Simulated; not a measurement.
# CeO2/CaF2: short-period superlattices, part 3 of 5

Wanted: band edges and complex bands along the stacking of CeO2/CaF2. The crystals are CeO2 fluorite(111) and CaF2 fluorite(111), on a common net of side 3.878 Å (+0.4 % and -0.5 % against typed lattice constants near PBE's). Layer spacings come from each crystal relaxed along the normal on that net, and the joins take bond lengths estimated from both crystals. The stacks are then relaxed. The first steps treat the bulk crystals alone.

PBE DFT, plane waves, PAW files (the session's first sound run).

So far, gap on the k-mesh (eV): step 3 (the bulk crystal and its band edges, strain 0.0045, crystal CeO2 fluorite(111)) 1.89; step 5 (band edges, strain -0.0047, crystal CaF2 fluorite(111)) 7.17.

## Step 7: Band edges of the superlattice, atomic layers of each crystal 3×9

The band edges of this cell are searched, off the mesh as well. The next step's energy window follows from its gap.

File input.yaml:

```yaml
crystal:
  lattice:
    - [3.878, 0.0, 0.0]
    - [-1.939, 3.3584465159, 0.0]
    - [1.939, -1.119482172, 12.7346022309]
  atoms:
    - { symbol: O, position: [-0.0001769647, 0.0001769647, 0.0005321095] }
    - { symbol: Ce, position: [0.312798799, 0.687201201, 0.061603603] }
    - { symbol: O, position: [0.6257745627, 0.3742254373, 0.1226750965] }
    - { symbol: F, position: [0.2487805579, 0.7512194421, 0.2536567359] }
    - { symbol: Ca, position: [0.5623580034, 0.4376419966, 0.3129246092] }
    - { symbol: F, position: [-0.1249447014, 0.1249447014, 0.3748326736] }
    - { symbol: F, position: [0.5000662545, 0.4999337455, 0.4998011566] }
    - { symbol: Ca, position: [-0.187201201, 0.187201201, 0.561603603] }
    - { symbol: F, position: [0.1255313436, 0.8744686564, 0.6234060494] }
    - { symbol: F, position: [-0.2494577006, 0.2494577006, 0.7483745324] }
    - { symbol: Ca, position: [0.0632395946, 0.9367604054, 0.8102825967] }
    - { symbol: F, position: [0.3768170401, 0.6231829599, 0.8695504701] }
kpoints:
  mp_grid: { grid: [8, 8, 2] }
  band_path: { path: [VBM, CBM], npoints: 24 }
scf:
  occupations: { method: fixed }
  max_iter: 120
hamiltonian:
  xc: pbe
output:
  eigenvalues: true
  write_potential: true
  write_density: true
  volumetric_format: npy
  elf: true
```

Started as:

```console
dft run input.yaml --threads 4 --pin off --max-ram 10240MiB --backend cpu --events-out ev --progress --plain --runs-dir out
```

Numbers of over 12 decimals in the logs are rounded to 6 here.

What it wrote:

```text
Warning: the atoms were moved onto the symmetric positions of the space group found under crystal.symmetry.tolerance 1.0e-5 (fractional; no operation is sought that the atoms, as they stand in a round, miss by more than twice it, and no atom is moved by as much as it), and the run uses the moved positions. Before a round's move an operation carried an atom to 6.17e-6 Å from where it should land, the largest such dist [...]
[...]
Crystal: 12 atoms, lattice volume = 165.856 Å³
Basis set: ecut = 420 eV, 3289 PW (Γ)
Bands: 60, of which v1, the nominal top of the filled ones, is band 48 counted from 1 (47 counted from 0)
Symmetry: 4 space group operations
k-points: 42 of 128
[...]
SCF iter   1: F=—  HF=-18034.872207 eV  |F-HF|=—  |Δ(HF+E_count)|=         —  Δρ=3.93e-3  dr2=6.71e-2  ethr=1.77e-3  ⟨swp⟩=4.1  Hψ=8169  notcnv=0  defer=232
[...]
SCF iter  10: F=-18034.857683 eV  HF=-18034.857683 eV  |F-HF|=1.94e-8  |Δ(HF+E_count)|=   7.88e-8  Δρ=2.46e-6  dr2=1.22e-8  ethr=1.04e-10  ⟨swp⟩=16.7  Hψ=12512  notcnv=0
SCF 1 converged in 10 iterations: F = -18034.857683 eV  dr2 = 1.22e-8
[...]
SCF converged after 10 iterations
Free energy (F): -18034.857683 eV
[...]
Internal energy: -18034.857683 eV  (E = F + TS)
E sigma→0 (E₀):  -18034.857683 eV
Fermi energy:    6.211288 eV
[...]
--- Band table (eV; the first three rows and the last of 42) ---
  k-point 0: bands = [... 44 lower, 5.0288, 5.4586, 6.0832, 6.0832, 8.3405, 8.3405, 8.3824, 8.5923, ... 8 higher]
  k-point 1: bands = [... 44 lower, 5.0555, 5.4414, 6.0832, 6.0832, 8.3405, 8.3405, 8.3810, 8.5923, ... 8 higher]
  k-point 2: bands = [... 44 lower, 4.9261, 5.5107, 6.0748, 6.1014, 8.3385, 8.3630, 8.3923, 8.5876, ... 8 higher]
  k-point 41: bands = [... 44 lower, 5.3471, 5.7633, 5.9653, 6.0178, 8.2969, 8.3231, 8.3700, 8.4093, ... 8 higher]
```

It took 25 s on 4 threads of Intel Xeon Platinum 8488C (Sapphire Rapids), shared host; peak memory 0.88 GiB.

Numbers from this step:

| Quantity | Value |
| --- | --- |
| free energy | -18034.8577 eV |
| Fermi energy | 6.211 eV |
| gap on the k-mesh | 2.086 eV |
| gap on path | 2.074 eV, by band count; negative where bands overlap |
| edge places on path | 0, 1.435 1/A along the path |

Electronic bands along the path, in eV, zero at the Fermi level (highest filled level under fixed occupations); v1 is the highest filled band, c1 the lowest empty one:

```csv
point,v4,v3,v2,v1,c1,c2,c3,c4
VBM,-1.19,-0.52,-0.32,0.01,2.12,2.16,2.22,2.29
halfway,-0.93,-0.61,-0.28,-0.07,2.10,2.14,2.18,2.20
CBM,-0.86,-0.45,-0.25,-0.19,2.09,2.11,2.16,2.20
```

Electrostatic potential energy in the ca plane at fractional y = 0.000, with atoms of O within 0.2 Å of it. With pseudopotentials it is smooth inside the atoms' cores, unlike the true potential.

Ten even steps from '0' (-31 eV) to '9' (12 eV), each cell a mean:
```
028999999999747999877899999742268971
579999999999402898633579999987789998
998999999999734998520368999999999999
877789999999999998742478999999999999
865678999999999999876789999999999999
865578999999999999998999999988999999
887789999999999999999868998766789999
998889999999999999999512898410268999
269999999999999999999722797200038972
018999999999999999989988998400037950
```
Columns run along c (12.9 Å; values clipped at the 3rd and 97th percentile), rows up along a (3.9 Å). Atoms in or near the plane, at fractional coordinates: O at (0.00, 0.00).

Valence density in the ca plane at fractional y = 0.000, with atoms of O within 0.2 Å of it. It is the smooth field of the valence electrons, not physical close to the nuclei.

Ten steps, logarithmic in the rise over the least value, from '0' (0.0 e/Å³) to '9' (6.9 e/Å³), each cell a mean:
```
985210000014676311233322211367642368
654210000014798522466521112223321235
333210000013677522477631123321111112
233321001112344311356531134432111001
244432112321111100134321123331111001
244442223432100000012332112222111001
233432123442100000013565321344311112
443221112332100000014788532578742234
864210001111111000013688533699863357
985210000012343100012455422689863479
```
Columns run along c (12.9 Å), rows up along a (3.9 Å). Atoms in or near the plane, at fractional coordinates: O at (0.00, 0.00).

ELF in the ca plane at fractional y = 0.000, with atoms of O within 0.2 Å of it. It is the smooth field of the valence electrons, not physical close to the nuclei.

Values, 6 rows by 16 columns, each cell a mean:
```
0.73 0.43 0.03 0.01 0.18 0.74 0.75 0.16 0.41 0.30 0.14 0.07 0.33 0.59 0.16 0.73
0.33 0.11 0.02 0.02 0.10 0.66 0.77 0.20 0.68 0.74 0.10 0.46 0.34 0.04 0.04 0.27
0.25 0.31 0.07 0.16 0.21 0.18 0.40 0.08 0.33 0.41 0.06 0.46 0.45 0.05 0.12 0.03
0.23 0.36 0.09 0.30 0.53 0.08 0.02 0.01 0.04 0.35 0.40 0.09 0.15 0.11 0.04 0.07
0.44 0.12 0.04 0.18 0.35 0.06 0.02 0.01 0.12 0.73 0.78 0.23 0.72 0.74 0.15 0.58
0.67 0.37 0.02 0.03 0.06 0.29 0.35 0.04 0.04 0.50 0.73 0.22 0.78 0.84 0.33 0.75
```
Columns run along c (12.9 Å), rows up along a (3.9 Å). Atoms in or near the plane, at fractional coordinates: O at (0.00, 0.00).

The searched edges give 2.07 eV, against 2.09 eV on the mesh.

## Step 8: Minibands and complex bands along the stacking, atomic layers of each crystal 3×9, gap between the searched band edges 2.0737 eV

This step: PBE DFT, plane waves, PAW files; complex bands by layer matching along the plane's normal.

The whole cell is now the period, so open channels are minibands and Im kz is the decay through the stack.

input.yaml: that of step 7 with these lines changed.

```diff
@@ -20,3 +20,2 @@
   mp_grid: { grid: [8, 8, 2] }
-  band_path: { path: [VBM, CBM], npoints: 24 }
 scf:
@@ -28,5 +27,6 @@
   eigenvalues: true
-  write_potential: true
-  write_density: true
-  volumetric_format: npy
-  elf: true
+  transmission:
+    leads: [[0, 0]]
+    kpoints: [[0.0, 0.0], [-0.5, 0.0]]
+    e_range: [-1.5, 3.57]
+    de: 0.07
```

What it wrote:

```text
[...]
Crystal: 12 atoms, lattice volume = 165.856 Å³
Basis set: ecut = 420 eV, 3289 PW (Γ)
Bands: 60, of which v1, the nominal top of the filled ones, is band 48 counted from 1 (47 counted from 0)
Symmetry: 4 space group operations
k-points: 42 of 128
[...]
SCF iter   1: F=—  HF=-18034.872207 eV  |F-HF|=—  |Δ(HF+E_count)|=         —  Δρ=3.93e-3  dr2=6.71e-2  ethr=1.77e-3  ⟨swp⟩=4.1  Hψ=8169  notcnv=0  defer=232
[...]
SCF iter  10: F=-18034.857683 eV  HF=-18034.857683 eV  |F-HF|=1.94e-8  |Δ(HF+E_count)|=   7.88e-8  Δρ=2.46e-6  dr2=1.22e-8  ethr=1.04e-10  ⟨swp⟩=16.7  Hψ=12512  notcnv=0
SCF 1 converged in 10 iterations: F = -18034.857683 eV  dr2 = 1.22e-8
[...]
transmission: 20 of 40 steps passed
transmission: 40 of 40 steps passed
SCF converged after 10 iterations
Free energy (F): -18034.857683 eV
[...]
Internal energy: -18034.857683 eV  (E = F + TS)
E sigma→0 (E₀):  -18034.857683 eV
Fermi energy:    6.211288 eV
[...]
--- Band table (eV; the first three rows and the last of 42) ---
  k-point 0: bands = [... 44 lower, 5.0288, 5.4586, 6.0832, 6.0832, 8.3405, 8.3405, 8.3824, 8.5923, ... 8 higher]
  k-point 1: bands = [... 44 lower, 5.0555, 5.4414, 6.0832, 6.0832, 8.3405, 8.3405, 8.3810, 8.5923, ... 8 higher]
  k-point 2: bands = [... 44 lower, 4.9261, 5.5107, 6.0748, 6.1014, 8.3385, 8.3630, 8.3923, 8.5876, ... 8 higher]
  k-point 41: bands = [... 44 lower, 5.3471, 5.7633, 5.9653, 6.0178, 8.2969, 8.3231, 8.3700, 8.4093, ... 8 higher]
--- Transmission ---
  basis      : 121 plane waves across, 20 finite elements along
  points     : 2, as listed
  energies   : 73 from -1.500000 to 3.540000 eV about the Fermi level, 0.070000 eV apart; the leads are filled to 1.042793 eV, and channels, transmission and decay are at 1.020000 eV
  crystal 0  : F6Ca3O2Ce1, at the sites [0, 0], period 12.7346 Å: whole cells are its period
    offset         : up to 0.0000 Å between an atom of the period and one for which it stands
    channels       : 0.000000e0 a spin
    conductance    : none, crystal 0 has no channel at the energies, or these end too early or step too widely for 300 K: set another output.transmission.e_range or a lower de, or, where they end at an eighth of basis.ecutwfc, a higher one
    slowest decay  : 0.5900 /Å at (0.0000, 0.0000)
```

Elapsed: 13 s, on 4 threads; peak memory 0.77 GiB; 36 s of CPU time.

This step gave:

* decay constant at the filling level, zone centre: 0.5900 Å⁻¹
* decay constant at the filling level, slowest listed point: 0.59 Å⁻¹

Lower lead, k parallel (0, 0); values up to 1.415 1/Å, a degenerate pair printed once or twice; energies at which all values exceed this have no row. Im kz of the slowest decaying states against energy, zero at the highest filled level on the SCF mesh:

```csv
energy (eV),decay 1 (Å⁻¹),decay 2 (Å⁻¹),decay 3 (Å⁻¹),decay 4 (Å⁻¹)
-1.50,0.304,0.585,0.659,0.739
-1.29,0.232,0.637,0.637,0.702
-1.08,0.195,0.671,0.705,0.972
-0.87,0.222,0.690,0.708,0.986
-0.66,0.271,0.694,0.694,0.711
-0.52,0.364,0.688,0.713,1.01
-0.31,0.439,0.650,0.716,1.03
-0.10,0.486,0.525,0.719,1.04
-0.03,0.498,0.627,0.720,1.05
0.11,0.518,0.707,0.722,1.06
0.32,0.542,0.724,0.772,1.09
0.53,0.560,0.726,0.815,1.13
0.74,0.574,0.727,0.850,1.22
0.95,0.586,0.711,0.740,0.880
1.09,0.594,0.696,0.752,0.898
1.30,0.605,0.676,0.763,0.926
1.51,0.620,0.651,0.772,0.954
1.72,0.611,0.642,0.783,0.926
1.93,0.542,0.680,0.804,0.852
2.14,0.354,0.614,0.614,0.747
2.35,0.474,0.756,0.852,1.10
2.56,0.567,0.686,0.919,0.923
2.70,0.527,0.570,0.758,0.822
2.91,0.440,0.676,0.742,0.830
3.12,0.460,0.692,0.820,0.820
3.33,0.459,0.696,0.844,0.929
3.54,0.452,0.697,0.855,0.856
```

Lower lead, k parallel (-0.5, 0); values up to 1.415 1/Å, a degenerate pair printed once or twice; energies at which all values exceed this have no row. Table of Im kz of the slowest decaying states by energy, zero at the highest filled level on the SCF mesh:

```csv
energy (eV),decay 1 (Å⁻¹),decay 2 (Å⁻¹),decay 3 (Å⁻¹),decay 4 (Å⁻¹)
-1.50,0.310,0.586,0.633,0.683
-1.29,0.368,0.603,0.673,0.694
-1.08,0.380,0.525,0.697,0.708
-0.87,0.159,0.688,0.691,0.737
-0.66,0.477,0.673,0.763,0.829
-0.52,0.552,0.646,0.780,0.784
-0.31,0.463,0.629,0.646,0.804
-0.10,0.567,0.717,0.829,0.948
-0.03,0.603,0.737,0.836,0.960
0.11,0.645,0.773,0.851,0.980
0.32,0.682,0.818,0.868,1.00
0.53,0.702,0.711,0.859,0.879
0.74,0.712,0.739,0.879,0.904
0.95,0.722,0.759,0.875,0.955
1.09,0.728,0.771,0.869,0.994
1.30,0.736,0.790,0.857,0.957
1.51,0.744,0.799,0.860,0.919
1.72,0.755,0.778,0.876,0.940
1.93,0.743,0.769,0.800,0.847
2.14,0.651,0.680,0.872,0.882
2.35,0.598,0.777,0.945,1.03
2.56,0.669,0.686,0.785,0.881
2.70,0.693,0.704,0.864,0.933
2.91,0.551,0.698,0.707,0.991
3.12,0.618,0.702,0.730,1.02
3.33,0.651,0.711,0.744,0.966
3.54,0.654,0.725,0.759,0.916
```

At +1.02 eV, the grid energy nearest the filling level (the middle of the gap on the SCF mesh), the slowest state at the listed wavevectors decays with κ = 0.59 Å⁻¹, its amplitude falling by e over 1.7 Å.

## Step 9: Relaxing the interfaces, stack CeO2 3 / CaF2 12, atomic layers of each crystal 3×12

This step: PBE DFT, plane waves, PAW files.

System of this step: CeO2 (3) / CaF2 (12). The cell holds 15 atoms: 2 O, 1 Ce, 8 F and 4 Ca. Its edges and angles: a = 3.878 Å, b = 3.878 Å, c = 16.089 Å, α = 83.1°, β = 96.9°, γ = 120.0°. Regions: 0: CeO2, 3 atoms (2 O and 1 Ce); 1: CaF2, 12 atoms (8 F and 4 Ca). The structure's axis is c.

The stack is relaxed at a fixed cell, since the spacings at the joins were only estimated. The total length stays as laid.

File input.yaml:

```yaml
crystal:
  lattice:
    - [3.878, 0.0, 0.0]
    - [-1.939, 3.3584465159, 0.0]
    - [-1.939, 1.119482172, 15.9323803571]
  atoms:
    - { symbol: O, position: [0.0, 0.0, 0.0] }
    - { symbol: Ce, position: [0.3497463941, 0.6502536059, 0.0492391822] }
    - { symbol: O, position: [0.6994927882, 0.3005072118, 0.0984783645] }
    - { symbol: F, position: [0.3992403584, 0.6007596416, 0.1977210753] }
    - { symbol: Ca, position: [0.7493917059, 0.2506082941, 0.2481751176] }
    - { symbol: F, position: [0.0995430533, -0.0995430533, 0.29862916] }
    - { symbol: F, position: [0.7994768172, 0.2005231828, 0.3984304517] }
    - { symbol: Ca, position: [0.1496281647, -0.1496281647, 0.448884494] }
    - { symbol: F, position: [0.4997795121, 0.5002204879, 0.4993385364] }
    - { symbol: F, position: [0.199713276, -0.199713276, 0.5991398281] }
    - { symbol: Ca, position: [0.5498646235, 0.4501353765, 0.6495938704] }
    - { symbol: F, position: [0.9000159709, 0.0999840291, 0.7000479128] }
    - { symbol: F, position: [0.5999497348, 0.4000502652, 0.7998492045] }
    - { symbol: Ca, position: [0.9501010823, 0.0498989177, 0.8503032469] }
    - { symbol: F, position: [0.3002524297, -0.3002524297, 0.9007572892] }
kpoints:
  mp_grid: { grid: [8, 8, 2] }
scf:
  occupations: { method: fixed }
  max_iter: 120
hamiltonian:
  xc: pbe
output:
  eigenvalues: false
  forces: true
relax:
  f_tol: 0.02
  max_steps: 40
```

What it wrote:

```text
[...]
Crystal: 15 atoms, lattice volume = 207.504 Å³
Basis set: ecut = 420 eV, 4121 PW (Γ), exchange–correlation on 54×54×216 points (8 copies of the dense FFT grid, shifted against one another)
Bands: 75, of which v1, the nominal top of the filled ones, is band 60 counted from 1 (59 counted from 0)
Symmetry: 4 space group operations
k-points: 42 of 128
[...]
SCF iter   1: F=—  HF=-21474.635004 eV  |F-HF|=—  |Δ(HF+E_count)|=         —  Δρ=3.43e-3  dr2=6.34e-2  ethr=1.77e-3  ⟨swp⟩=4.1  Hψ=9825  notcnv=0  defer=354
[...]
SCF iter   7: F=-21474.622729 eV  HF=-21474.622728 eV  |F-HF|=2.72e-7  |Δ(HF+E_count)|=   7.06e-6  Δρ=4.05e-5  dr2=4.09e-6  ethr=8.33e-9  ⟨swp⟩=3.1  Hψ=13163  notcnv=0
SCF 1 converged in 7 iterations: F = -21474.622729 eV  dr2 = 4.09e-6
[...]
relax step   1: F+E_penalty+E_count = -21474.62272856 eV  Δ(F+E_penalty+E_count) = +0.000e0 eV  max|allowed force component| = 5.850e-1 eV/Å  Δτ_max = 0.0000 Å  (7 SCF iters, dr2 threshold 1.00e-5 eV, accepted)
[...]
SCF iter   6: F=-21474.664189 eV  HF=-21474.664194 eV  |F-HF|=4.29e-6  |Δ(HF+E_count)|=   2.20e-5  Δρ=5.32e-5  dr2=1.09e-5  ethr=1.78e-8  ⟨swp⟩=3.4  Hψ=11956  notcnv=0
SCF 2 converged in 6 iterations: F = -21474.664189 eV  dr2 = 1.09e-5
relax step   2: F+E_penalty+E_count = -21474.66418927 eV  Δ(F+E_penalty+E_count) = -4.146e-2 eV  max|allowed force component| = 1.798e-1 eV/Å  Δτ_max = 0.0906 Å  (6 SCF iters, dr2 threshold 2.14e-5 eV, accepted)
SCF iter   1: F=—  HF=-21474.669916 eV  |F-HF|=—  |Δ(HF+E_count)|=         —  Δρ=1.82e-3  dr2=1.08e-2  ethr=2.74e-5  ⟨swp⟩=3.2  Hψ=6189  notcnv=0  defer=398
[...]
SCF iter   7: F=-21474.667493 eV  HF=-21474.667493 eV  |F-HF|=1.42e-7  |Δ(HF+E_count)|=   5.75e-7  Δρ=1.44e-5  dr2=5.10e-7  ethr=1.68e-9  ⟨swp⟩=4.0  Hψ=10569  notcnv=0
SCF 3 converged in 7 iterations: F = -21474.667493 eV  dr2 = 5.10e-7
relax step   3: F+E_penalty+E_count = -21474.66749257 eV  Δ(F+E_penalty+E_count) = -3.303e-3 eV  max|allowed force component| = 1.097e-1 eV/Å  Δτ_max = 0.0204 Å  (7 SCF iters, dr2 threshold 2.02e-6 eV, accepted)
[...]
relax step   4: F+E_penalty+E_count = -21474.66894688 eV  Δ(F+E_penalty+E_count) = -1.454e-3 eV  max|allowed force component| = 1.108e-2 eV/Å  Δτ_max = 0.0116 Å  (6 SCF iters, dr2 threshold 1.14e-6 eV, accepted)
[...]
SCF iter   4: F=-21474.668947 eV  HF=-21474.668947 eV  |F-HF|=1.82e-8  |Δ(HF+E_count)|=   1.87e-9  Δρ=4.65e-6  dr2=5.33e-8  ethr=8.33e-11  ⟨swp⟩=3.0  Hψ=11599  notcnv=0
SCF 5 converged in 4 iterations: F = -21474.668947 eV  dr2 = 5.33e-8
relax step   5: F+E_penalty+E_count = -21474.66894708 eV  Δ(F+E_penalty+E_count) = -2.040e-7 eV  max|allowed force component| = 1.111e-2 eV/Å  Δτ_max = 0.0000 Å  (4 SCF iters, accepted)
SCF converged after 4 iterations
Free energy (F): -21474.668947 eV
[...]
Internal energy: -21474.668947 eV  (E = F + TS)
E sigma→0 (E₀):  -21474.668947 eV
Fermi energy:    5.927818 eV
[...]
--- Forces (eV/Å), atoms counted from 1 ---
  atom   1  O      0.00000085    -0.00000049     0.00285029
  atom   2  Ce     0.00000000     0.00000000     0.00000000
  atom   3  O     -0.00000085     0.00000049    -0.00285029
  atom   4  F     -0.00000011     0.00000006     0.00728158
  atom   5  Ca    -0.00000055     0.00000032    -0.00470321
  atom   6  F     -0.00000021     0.00000012     0.01111499
  atom   7  F     -0.00000041     0.00000024    -0.00740450
  atom   8  Ca     0.00000039    -0.00000022    -0.00048119
  atom   9  F      0.00000015    -0.00000009     0.00911258
  atom  10  F     -0.00000015     0.00000009    -0.00911258
  atom  11  Ca    -0.00000039     0.00000022     0.00048119
  atom  12  F      0.00000041    -0.00000024     0.00740450
  atom  13  F      0.00000021    -0.00000012    -0.01111499
  atom  14  Ca     0.00000055    -0.00000032     0.00470321
  atom  15  F      0.00000011    -0.00000006    -0.00728158
  max |Σ_I F_I| component: 0.00e0 eV/Å
--- Relaxed structure (5 steps of the walk, 5 accepted, 0 SCFs on fresh bases) ---
  F+E_penalty+E_count = -21474.66894708 eV   max|allowed force component| = 1.111e-2 eV/Å
  atoms:
    - { symbol: O, position: [0.00011867, -0.00011867, 0.000355726] }
    - { symbol: Ce, position: [0.349746, 0.650254, 0.04923918224] }
    - { symbol: O, position: [0.699374, 0.300626, 0.098123] }
    - { symbol: F, position: [0.400991, 0.599009, 0.202972] }
    - { symbol: Ca, position: [0.750170, 0.249830, 0.250509] }
    - { symbol: F, position: [0.100058, -0.100058, 0.300174] }
    - { symbol: F, position: [0.800064, 0.199936, 0.400193] }
    - { symbol: Ca, position: [0.149928, -0.149928, 0.449784] }
    - { symbol: F, position: [0.499823, 0.500177, 0.499469] }
    - { symbol: F, position: [0.199670, -0.199670, 0.599009] }
    - { symbol: Ca, position: [0.549565, 0.450435, 0.648694] }
    - { symbol: F, position: [0.899429, 0.100571, 0.698286] }
    - { symbol: F, position: [0.599435, 0.400565, 0.798304] }
    - { symbol: Ca, position: [0.949323, 0.050677, 0.847969] }
    - { symbol: F, position: [0.298502, -0.298502, 0.895506] }
[...]
```

Wall time 20 s (4 threads); peak memory 1 GiB.

The steps of the relaxation:

```csv
step,energy less that of the first step (eV),largest force component (eV/Å)
1,0.0000,0.5850
2,-0.0415,0.1798
3,-0.0448,0.1097
4,-0.0462,0.0111
5,-0.0462,0.0111
```

The atoms that moved most (Å):

```csv
atom,dx,dy,dz,length
F15,0.000,0.000,-0.084,0.084
F4,0.000,0.000,0.084,0.084
Ca14,0.000,0.000,-0.037,0.037
Ca5,0.000,0.000,0.037,0.037
F12,0.000,0.000,-0.028,0.028
F7,0.000,0.000,0.028,0.028
F13,0.000,0.000,-0.025,0.025
F6,0.000,0.000,0.025,0.025
```

Numbers from this step:

* free energy: -21474.6689 eV
* Fermi energy: 5.928 eV

The largest force component on a free atom ends at 0.011 eV/Å.

[end of part 3 of 5]

[Logs are printed without paths, hosts, clocks, repeated set-up lines and the standing remarks that a program may print on its own settings, such as how far it seeks lower states.]

[Hosts, paths, dates, database ids (printed as entryN), source tags and the programs' standing remarks are cut or masked in the printed files.]
